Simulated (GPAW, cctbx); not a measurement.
# How far are the atoms of Ti4CN3 from free atoms?

Question: by how much does bonding change the structure factors of Ti4CN3?

The cell is our own: ordered rocksalt alloy in the eight-atom cube, 3 of 4 C sites given to N. All numbers below are calculated.

### 1. Relax the structure

The density hangs on the geometry, so cell and atoms are relaxed first, with the symmetry held. The cutoff is set higher than for the density because stress converges slowly with plane waves.

Settings: GPAW 26.7.0, PBE, 900 eV, 5×5×5 k-points, Fermi–Dirac width 0.1 eV, BFGS to 0.02 eV/Å.

```text
cell
1.0
     4.272500000    0.000000000    0.000000000
     0.000000000    4.272500000    0.000000000
     0.000000000    0.000000000    4.272500000
N Ti C
3 4 1
Direct
0.000000000 0.000000000 0.500000000
0.000000000 0.500000000 0.000000000
0.500000000 0.000000000 0.000000000
0.500000000 0.000000000 0.500000000
0.500000000 0.500000000 0.000000000
0.000000000 0.000000000 0.000000000
0.000000000 0.500000000 0.500000000
0.500000000 0.500000000 0.500000000
```

```console
$ OMP_NUM_THREADS=1 mpirun -n 4 gpaw python run.py > gpaw.log
```

```text
BFGS:    0      -73.571944        0.024267
BFGS:    1      -73.571966        0.022041
BFGS:    2      -73.571756        0.000855
cell  4.2705 4.2705 4.2705  90.00 90.00 90.00
volume 77.881 A^3, largest force 0.000 eV/A, largest stress 0.01 GPa
```

After 2 steps the volume has changed by -0.1 % and the energy by 0.000 eV; the largest stress left is 0.01 GPa. It took 42 s on 4 cores of Arm Neoverse V2 (shared host), peak memory 0.9 GiB.

Relaxed structure: Pm-3m (no. 221), a = 4.2705 Å, b = 4.2705 Å, c = 4.2705 Å, α = 90.00°, β = 90.00°, γ = 90.00°.

```
atom  mult.    x    y    z
 Ti1      3  1/2    0  1/2
 Ti2      1    0    0    0
  N1      3    0    0  1/2
  C1      1  1/2  1/2  1/2
```

### 2. Density and charge transfer

X-rays see the whole electron density, so the PAW density is rebuilt with its core regions. Subtracting spherical free atoms from the same code cancels the cores and leaves the deformation density Δρ, the part due to bonding.

Settings: PBE, 600 eV, 7×7×7 k-points, Fermi–Dirac width 0.1 eV; primitive cell of 8 atoms.

```console
$ OMP_NUM_THREADS=1 mpirun -n 4 gpaw python run.py > gpaw.log
```

```text
|iter:   1|       0s |  -81.991706 | +0.29 |       |
|iter:   2|       1s |  -78.771219 | -0.86 | -0.84 |
|iter:   3|       2s |  -72.760158 | +0.39 | -0.92 |
...
|iter:  11|      12s |  -72.738293c| -6.42 | -4.65c|
|iter:  12|      13s |  -72.738292c| -7.00 | -5.17c|
|iter:  13|      14s |  -72.738291c| -7.57c| -5.79c|
```

```text
grid (50, 50, 50)  electrons 115.000  moved by bonding 1.888 e
deformation density beyond 0.5 A of the nuclei: max 0.132, min -0.095 e/A^3
atom        x       y       z   Voronoi charge  moment
Ti1    0.5000  0.0000  0.5000      0.396       0.00
Ti2    0.5000  0.5000  0.0000      0.396       0.00
Ti3    0.0000  0.0000  0.0000      0.416       0.00
Ti4    0.0000  0.5000  0.5000      0.396       0.00
N 5    0.0000  0.0000  0.5000     -0.372       0.00
N 6    0.0000  0.5000  0.0000     -0.372       0.00
N 7    0.5000  0.0000  0.0000     -0.372       0.00
C 8    0.5000  0.5000  0.5000     -0.487       0.00
mean inner potential of superposed free atoms 26.344 V
total magnetic moment 0.000 muB
```

Deformation density in a plane through the shortest contact of the Ti atom at the origin, in 0.01 e/Å³ (clipped at ±99); x from -1.6 to 3.7 Å, y from 2.4 down to -2.4 Å:

```text
 -6  -2   8  11   .   .  11   8  -2  -6   .   .  -6  -2   8  11
 -8  -2   9  12   .   .  12   9  -2  -8   .   .  -8  -2   9  12
 -6  -3   4   9  12  12   9   4  -3  -6  -7  -7  -6  -3   4   9
 -2  -3  -1   3   8   8   3  -1  -3  -2  -1  -1  -2  -3  -1   3
  6   0  -4  -5  -3  -3  -5  -4   0   6  11  11   6   0  -4  -5
 10   6  -3  -6   .   .  -6  -3   6  10   .   .  10   6  -3  -6
 13  10  -1  -4   .   .  -4  -1  10  13   .   .  13  10  -1  -4
 10   6  -3  -6   .   .  -6  -3   6  10   .   .  10   6  -3  -6
  6   0  -4  -5  -3  -3  -5  -4   0   6  11  11   6   0  -4  -5
 -2  -3  -1   3   8   8   3  -1  -3  -2  -1  -1  -2  -3  -1   3
 -6  -3   4   9  12  12   9   4  -3  -6  -7  -7  -6  -3   4   9
 -8  -2   9  12   .   .  12   9  -2  -8   .   .  -8  -2   9  12
 -6  -2   8  11   .   .  11   8  -2  -6   .   .  -6  -2   8  11
```

Atoms in or within 0.15 Å of the plane: Ti (0.0, 0.0), Ti (2.1, 2.1), Ti (2.1, -2.1), N (2.1, 0.0), N (0.0, 2.1), N (0.0, -2.1) Å. Dots mark points within about 0.45 Å of a nucleus; large values next to them are atomic features.

C gains most (-0.49 e) and Ti loses most (+0.40 e), in averages over each element's sites, which isn't the order of electronegativity: valence and coordination count too, and Voronoi cells cut space at the midplane whatever the atoms' sizes. Such charges fall far short of formal ones, since overlapping free atoms already put density on their neighbours. Along the shortest contact from the Ti atom at the map's origin, Ti–N at 2.14 Å, Δρ is +0.04 e/Å³ at the midpoint and highest, +0.13, 1.54 Å from Ti (points within 0.5 Å of a nucleus left out): little sits at the middle, as in a polar contact, whose build-up shifts to the more electronegative atom. At the midpoints of other shortest contacts it is +0.08 (Ti–C, 2.13 Å), -0.01 (Ti–Ti, 3.02 Å) and -0.02 (N–N, 3.02 Å) e/Å³. Point values carry grid noise of about 0.01 e/Å³. The run needed 13 iterations, 23 s.

### 3. Structure factors

The Fourier components of Δρ, added to those of the free atoms, give the static X-ray structure factors; the Mott–Bethe relation turns them into the Fourier components V of the potential that fast electrons feel.

```text
static structure factors of the conventional cell: F in electrons, V (Mott-Bethe) in volts
   h  k  l      d  |F| table  |F| free   |F| DFT   change   |V| free  |V| DFT  change %
   0  1  0  4.2705     1.082     1.066     0.954   -0.112     0.071    0.050    -29.9
   0  1  1  3.0197     1.061     1.037     0.973   -0.063     0.020    0.014        -
   1  1  1  2.4656    46.779    46.611    45.206   -1.405     5.148    5.651      9.8
   0  2  0  2.1353    75.354    75.145    75.659    0.515    10.694   10.556     -1.3
   0  2  1  1.9098     0.837     0.826     0.881    0.055     0.037    0.026    -31.5
   1  2  1  1.7434     0.762     0.754     0.823    0.069     0.044    0.032    -27.9
   0  2  2  1.5098    60.642    60.643    60.465   -0.178     7.293    7.317      0.3
   1  2  2  1.4235     0.574     0.570     0.609    0.039     0.051    0.047     -9.0
   0  3  0  1.4235     0.574     0.570     0.550   -0.021     0.051    0.054      4.8
   0  3  1  1.3505     0.523     0.520     0.511   -0.009     0.051    0.052      1.9
   1  3  1  1.2876    34.983    35.010    35.157    0.147     2.536    2.522     -0.6
   2  2  2  1.2328    51.978    52.082    51.843   -0.239     5.628    5.649      0.4
   0  3  2  1.1844     0.398     0.399     0.369   -0.030     0.050    0.052      5.0
   1  3  2  1.1413     0.364     0.366     0.354   -0.012     0.049    0.050      2.0
```

The largest X-ray change is -1.41 e on 111, 3.0 % of |F|. For electrons V goes as (Z − F)/g², so a change of F counts against Z − F, which is small at low angle and wherever the atoms' terms cancel: |V| of 111 moves by +9.8 % (5.15 to 5.65 V) against -3.0 % in |F|. The last three rows change by 0.24 e or less, against 1.41 e at the top: the effect is concentrated at low angle. The tabulated Hartree–Fock atoms differ from the free DFT atoms by up to 0.21 e, so the choice of reference atom matters too.

### 4. Answer

Bonding moves 1.89 e in the primitive cell of Ti4CN3 and changes the structure factors of the conventional cell in the table above by at most 1.41 e (111, 3.0 %). The shortest bond, Ti–N, has Δρ = +0.04 e/Å³ at its midpoint, low for a shared bond; with the charge transfer this is a polar contact. Limits: static density, frozen cores, no spin–orbit coupling; no Hubbard U on Ti.

[Outputs are excerpts: Python notices, other lines and further rows are left out; steps that failed or that the build refused (PBEsol, TPSS) are not shown.]

[Logs are printed without paths, hosts, clocks, repeated set-up lines and the standing remarks that a program may print on its own settings, such as how far it seeks lower states.]
